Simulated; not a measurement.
# How well the gap of NaScSe2 (I-III-VI2 or I-V-VI2 ordering, started on the rocksalt lattice) (I4_1/amd) can be computed, part 2 of 2

Aim: a best estimate of the quasiparticle gap of NaScSe2 (I-III-VI2 or I-V-VI2 ordering, started on the rocksalt lattice) (I4_1/amd), with each correction and its cost laid out.

Density functionals, hybrids, G0W0, plane waves, PAW. Known limits of the many-body steps: not at the basis limit; no spin-orbit coupling.

So far. Step 4 (PBE+SOC): The gap stands −0.13 eV against PBE. Step 5 (HSE06): The gap stands +0.93 eV against PBE.

The structure was built from a prototype and need not be the compound's stable phase.

## Step 6: G0W0, 4×4×4 mesh, 138 empty bands, screening to 48 eV

G0W0 replaces the xc potential by the self-energy, built once from these orbitals. Only a window of levels is corrected, while the sums run over the empty bands that the input names.

This step: G0W0 on PBE, plane waves, PAW.

input.yaml

```yaml
crystal:
  lattice:
    - [-2.8089257967, 2.8089257967, 5.8067233058]
    - [2.8089257967, -2.8089257967, 5.8067233058]
    - [2.8089257967, 2.8089257967, -5.8067233058]
  atoms:
    - { symbol: Na, position: [0.75, 0.25, 0.5] }
    - { symbol: Se, position: [0.4804907752, -0.0195092248, 0.5] }
    - { symbol: Na, position: [0.0, 0.0, 0.0] }
    - { symbol: Se, position: [0.7304907752, 0.7304907752, 0.0] }
    - { symbol: Sc, position: [0.25, 0.75, 0.5] }
    - { symbol: Se, position: [0.0195092248, 0.5195092248, 0.5] }
    - { symbol: Sc, position: [0.5, 0.5, 0.0] }
    - { symbol: Se, position: [0.2695092248, 0.2695092248, 0.0] }
kpoints:
  mp_grid: { grid: [4, 4, 4] }
hamiltonian:
  xc: pbe
scf:
  occupations: { method: fixed }
gw:
  n_empty_bands: 138
  ecut_chi: 48
  qp_bands: [v2, c2]
  qp_kpoints: band_edges
  screening: { model: contour_deformation }
```

Started as:

```bash
dft run input.yaml --threads 4 --pin off --max-ram 17510MiB --backend cpu --events-out ev --progress --plain --runs-dir out
```

Numbers of over 12 decimals in the logs are rounded to 6 here.

The program printed:

```text
[...]
Crystal: 8 atoms, lattice volume = 183.262 Å³
Basis set: ecut = 420 eV, 3579 PW (Γ)
Bands: 63, of which v1, the nominal top of the filled ones, is band 52 counted from 1 (51 counted from 0)
Symmetry: 16 space group operations
[...]
k-points: 13 of 64
[...]
2    54      9.3529   -10.0543    -6.7161   -18.1295  0.6693    10.8069    10.7119  root
[...]
12    51      6.4065   -16.9256     2.2496   -14.4486  0.7400     6.1779     6.1792  root
    12    52      6.4065   -16.9256     2.2496   -14.4486  0.7400     6.1779     6.1792  root
    12    53      8.5842    -9.0327    -5.7359   -15.9554  0.7015     9.8205     9.7710  root
    12    54      8.5842    -9.0327    -5.7359   -15.9554  0.7015     9.8205     9.7710  root
[key lines of the parts left out:]
SCF converged after 6 iterations
Free energy (F): -29132.812997 eV
Fermi energy:    7.054951 eV
```

Elapsed: 1.9 min, on 4 threads of Arm Neoverse V1, shared host; peak memory 0.89 GiB; 6.9 min of CPU time.

This step gave:

| Property | Result |
| --- | --- |
| bands summed | 190 |
| RPA ε∞ on this mesh (eigenvalues) | 7.399, 8.346, 8.346 |
| plane waves in the screening matrix | 131 |
| G0W0 gap on the mesh | 2.358 eV |
| k of the valence top | 0, 0, 0 |
| k of the conduction bottom | 0, 0, 0 |
| starting gap on the mesh | 1.142 eV |
| least direct G0W0 gap on the computed points | 2.358 eV |

The gap on the mesh goes from 1.14 eV to 2.36 eV, a correction of +1.22 eV. Between the two edge states, bare exchange in place of the xc potential would open the gap by 8.50 eV, and correlation takes back 7.29 eV.

## Step 7: G0W0, 4×4×4 mesh, 547 empty bands, screening to 120 eV

Bands and screening cutoff are moved together, since each hides the error of the other.

input.yaml, as its differences from that of step 6:

```diff
@@ -21,4 +21,4 @@
 gw:
-  n_empty_bands: 138
-  ecut_chi: 48
+  n_empty_bands: 547
+  ecut_chi: 120.0
   qp_bands: [v2, c2]
```

The program printed:

```text
[...]
Crystal: 8 atoms, lattice volume = 183.262 Å³
Basis set: ecut = 420 eV, 3579 PW (Γ)
Bands: 63, of which v1, the nominal top of the filled ones, is band 52 counted from 1 (51 counted from 0)
Symmetry: 16 space group operations
[...]
k-points: 13 of 64
[...]
SCF iter   1: F=—  HF=-29132.813334 eV  |F-HF|=—  |Δ(HF+E_count)|=         —  Δρ=1.15e-3  dr2=1.94e-3  ethr=1.77e-3  ⟨swp⟩=4.2  Hψ=2596  notcnv=0  defer=60
[...]
SCF iter   6: F=-29132.812997 eV  HF=-29132.812997 eV  |F-HF|=6.19e-8  |Δ(HF+E_count)|=   4.56e-7  Δρ=5.02e-6  dr2=4.57e-8  ethr=9.62e-11  ⟨swp⟩=7.5  Hψ=3242  notcnv=0
SCF 1 converged in 6 iterations: F = -29132.812997 eV  dr2 = 4.57e-8
[...]
G₀W₀ screening: q 1/13
[... further progress lines ...]
[...]
SCF converged after 6 iterations
Free energy (F): -29132.812997 eV
[...]
Internal energy: -29132.812997 eV  (E = F + TS)
E sigma→0 (E₀):  -29132.812997 eV
Fermi energy:    7.054951 eV
[...]
--- Band table (eV; the first three rows and the last of 13) ---
  k-point 0: bands = [... 48 lower, 6.0834, 7.0377, 7.0377, 7.0550, 8.1972, 9.0056, 9.0175, 9.0175, ... 7 higher]
  k-point 1: bands = [... 48 lower, 5.5328, 6.2154, 6.4627, 6.5514, 8.9584, 9.1853, 9.1965, 9.3060, ... 7 higher]
  k-point 2: bands = [... 48 lower, 5.5667, 5.5667, 6.7942, 6.7942, 9.3529, 9.3529, 9.6957, 9.6957, ... 7 higher]
  k-point 12: bands = [... 48 lower, 5.8510, 5.8510, 6.4065, 6.4065, 8.5842, 8.5842, 8.8742, 8.8742, ... 7 higher]
[...]
bands read: the sum over 599 bands ends inside a degenerate multiplet in 4 slots, whose members it reads at an even weight; the widest, k=2: bands 599 to 600 (counted from 1) at 1/2 each
[...]
0    51      7.0377   -17.3246     1.4910   -15.1975  0.7475     6.3934     6.4018  root
     0    52      7.0550   -17.5131     1.5705   -15.2913  0.7481     6.3947     6.4037  root
     0    53      8.1972    -8.6163    -5.5537   -14.8994  0.7138     8.9413     8.9266  root
     0    54      9.0056    -9.6414    -6.7874   -17.3425  0.6741     9.9541     9.9194  root
     2    51      6.7942   -17.1086     1.9133   -14.5154  0.7332     6.1020     6.1144  root
     2    52      6.7942   -17.1086     1.9133   -14.5154  0.7332     6.1020     6.1144  root
     2    53      9.3529   -10.0543    -7.1309   -18.1295  0.6633    10.3387    10.2972  root
     2    54      9.3529   -10.0543    -7.1309   -18.1295  0.6633    10.3387    10.2972  root
     3    51      6.6385   -16.8777     1.4917   -14.7674  0.7420     6.0113     6.0199  root
     3    52      6.7885   -17.2204     1.6482   -14.9191  0.7428     6.1256     6.1354  root
     3    53      8.8150    -9.5864    -6.0700   -16.4406  0.6912     9.6207     9.5993  root
     3    54      8.9493    -9.6852    -6.2165   -16.7256  0.6879     9.7977     9.7732  root
     5    51      6.1026   -16.6865     1.7788   -14.2217  0.7384     5.4038     5.4166  root
     5    52      6.5454   -17.0733     1.8609   -14.5136  0.7382     5.8339     5.8468  root
     5    53      8.8699    -9.6307    -6.1462   -16.5932  0.6909     9.7096     9.6863  root
     5    54      9.1957    -9.8785    -6.8129   -17.5772  0.6708    10.1154    10.0813  root
     7    51      6.7281   -17.0568     1.8382   -14.5755  0.7305     6.0741     6.0851  root
     7    52      6.7281   -17.0568     1.8382   -14.5755  0.7305     6.0741     6.0851  root
     7    53      9.4439   -10.1888    -6.6756   -17.7379  0.6713    10.3513    10.3174  root
     7    54      9.4439   -10.1888    -6.6756   -17.7379  0.6713    10.3513    10.3174  root
     8    51      6.6954   -16.9050     1.4529   -14.8408  0.7426     6.0759     6.0841  root
     8    52      6.6954   -16.9050     1.4529   -14.8408  0.7426     6.0759     6.0841  root
     8    53      8.3071    -8.7225    -5.7028   -15.1799  0.7093     9.0781     9.0617  root
     8    54      8.8785    -9.4394    -6.5713   -16.8964  0.6814     9.7944     9.7642  root
[...]
11    51      6.4417   -16.9548     1.9205   -14.3653  0.7298     5.7598     5.7727  root
    11    52      6.4417   -16.9548     1.9205   -14.3653  0.7298     5.7598     5.7727  root
    11    53      8.8534    -9.6849    -6.0276   -16.5237  0.6949     9.6866     9.6646  root
    11    54      8.8534    -9.6849    -6.0276   -16.5237  0.6949     9.6866     9.6646  root
    12    51      6.4065   -16.9256     1.8091   -14.4486  0.7337     5.7265     5.7387  root
    12    52      6.4065   -16.9256     1.8091   -14.4486  0.7337     5.7265     5.7387  root
    12    53      8.5842    -9.0327    -6.1042   -15.9554  0.6968     9.4247     9.4026  root
    12    54      8.5842    -9.0327    -6.1042   -15.9554  0.6968     9.4247     9.4026  root
```

The job ended after 17 min (4 threads; peak memory 2.9 GiB).

This step gave:

| Property | Result |
| --- | --- |
| bands summed | 599 |
| RPA ε∞ on this mesh (eigenvalues) | 7.269, 8.191, 8.191 |
| plane waves in the screening matrix | 543 |
| q-points in the mesh | 64 |
| G0W0 gap on the mesh | 2.523 eV |
| k of the valence top | 0, 0, 0 |
| k of the conduction bottom | 0, 0, 0 |
| starting gap on the mesh | 1.142 eV |
| Z at the valence top | 0.7481 |
| Z at the conduction bottom | 0.7138 |
| least direct G0W0 gap on the computed points | 2.523 eV |

Against the run with 4×4×4 mesh, 138 empty bands, screening to 48 eV, the gap moves by +0.17 eV.

Limits: finite bands, cutoff and mesh; no spin-orbit coupling. v1 is the top filled band, c1 the lowest empty one. Levels before and after the correction, in eV, zero at the valence-band top of each column:

```csv
,conduction bottom,valence top
Kohn-Sham,1.14,0.00
G0W0,2.52,0.00
```

```csv
,level,occupation,energy (eV)
Kohn-Sham,Γ v2,2,-0.017
Kohn-Sham,Γ v1,2,0.000
Kohn-Sham,Γ c1,0,1.142
Kohn-Sham,Γ c2,0,1.951
G0W0,Γ v2,2,-0.002
G0W0,Γ v1,2,0.000
G0W0,Γ c1,0,2.523
G0W0,Γ c2,0,3.516
```

The parts of the quasiparticle energy at the two band edges (eV; QP = start + Σx + Σc − Vxc):

```csv
run,edge,start,Σx,Σc,Vxc,Z,QP
190 bands,valence top,7.05,-17.51,2.08,-15.29,0.75,6.91
190 bands,conduction bottom,8.20,-8.62,-5.21,-14.90,0.72,9.27
599 bands,valence top,7.05,-17.51,1.57,-15.29,0.75,6.40
599 bands,conduction bottom,8.20,-8.62,-5.55,-14.90,0.71,8.93
```

## Step 8: The ladder

Times are wall times on 4 threads of Arm Neoverse V1, shared host. The host was busy with other work, so they are no guide to cost. G0W0 rows are gaps on the mesh, lowered by the amount that the mesh misses the start's edges, a rough step that assumes the same correction there.

```csv
level,gap (eV),least direct gap (eV),time
PBE,1.15,1.15,16 s
PBE+SOC,1.02,1.02,83 s
HSE06,2.07,2.07,3.4 min
G0W0@PBE (138 empty bands),2.36,-,1.9 min
G0W0@PBE (547 empty bands),2.52,-,17 min
```

## Step 9: Adding up the best estimate

```csv
term,eV,running total (eV)
"G0W0 on the mesh, top rung",2.523,2.523
"to the limit, by a line in one over the bands through the two top rungs",+0.077,2.600
"spin-orbit change, from PBE",−0.131,2.469
```

## Step 10: Outcome

| Property | Result |
| --- | --- |
| PBE gap | 1.15 eV, direct |
| HSE06 | 2.07 eV |
| G0W0, top rung on the mesh | 2.52 eV |
| best estimate, G0W0@PBE with spin-orbit change | 2.47 eV |
| GW settings of the top rung | 4×4×4 mesh, 547 empty bands, screening to 120 eV |
| known limits | one-shot GW, static lattice; one k mesh, untested |

The best estimate for G0W0@PBE is 2.47 eV, direct on the mesh, against 1.02 eV at the start (both with spin-orbit coupling). The limit rests on the two highest rungs, unchecked by another pair. Among the functionals HSE06 comes nearest: −0.53 eV from the estimate without its spin-orbit term (2.60 eV). All runs took 25 min, 77 % of it in G0W0.

[Paths, hosts, dates, memory and timing lines, banners, echoed tables and standing remarks are left out of the program output.]

[Logs are printed without paths, hosts, clocks, repeated set-up lines and the standing remarks that a program may print on its own settings, such as how far it seeks lower states.]

[Runs of the session that timed out or met a known fault of the program may be left out.]

[Cells called generated may have been cut or substituted from an entry of the Crystallography Open Database or the Materials Project.]

[Hosts, paths, dates, database ids (printed as entryN), source tags and the programs' standing remarks are cut or masked in the printed files.]
